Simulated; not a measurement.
Entries from a set of simulations; values are calculated unless marked as measured.

**Stretching the Au chain started as a zigzag**

The cell holds 2 atoms: 2 Au. Cell: a = 9.000 Å, b = 7.500 Å, c = 6.092 Å, α = 90.0°, β = 90.0°, γ = 90.0°. Vacuum lies along a and b. The structure's axis is c.

```xyz
2
Lattice="9.0000 0.0000 0.0000 0.0000 7.5000 0.0000 0.0000 0.0000 6.0920" Properties=species:S:1:pos:R:3
Au    4.4980    3.7500    0.0000
Au    4.5020    3.7500    3.0460
```

* method: DFT PBE, plane waves, PAW; relaxation at a fixed period (and 2 further levels or steps)
* program: unnamed code
* settings of one run: stretch 1.3, cutoff 420 eV, 1×1×14 k-mesh, Fermi-Dirac occupations, smearing width 0.05 eV, collinear spin, starting moments 0.5 0.5 μB
* cost: 20 runs, 6.4 min in all on 4 threads of Arm Neoverse V2, shared host (the runs of this entry)
* notes: Values taken over the cell’s volume include its vacuum. The program’s warnings: seeded moment not kept. Spin-orbit coupling is left out. Spin-orbit coupling is left out, which matters for the bands of heavy atoms.
* relaxed cell length: 4.686 Å
* conductance at period × 0.88: 1.00 G₀
* conductance at period × 1.0: 1.00 G₀
* conductance at period × 1.13: 1.00 G₀
* conductance at period × 1.3: 1.00 G₀
* absolute moment at period × 0.88: 0 μB
* absolute moment at period × 1.0: 0 μB
* absolute moment at period × 1.3: 0 μB

No moment survives at any length. At the relaxed period it forms two rows 0.99 Å apart, with 2.55 Å between atoms of unlike rows and 4.69 Å along a row: a zigzag.

[Logs are printed without paths, hosts, clocks, repeated set-up lines and the standing remarks that a program may print on its own settings, such as how far it seeks lower states.]

[Hosts, paths, dates, database ids (printed as entryN), source tags and the programs' standing remarks are cut or masked in the printed files.]
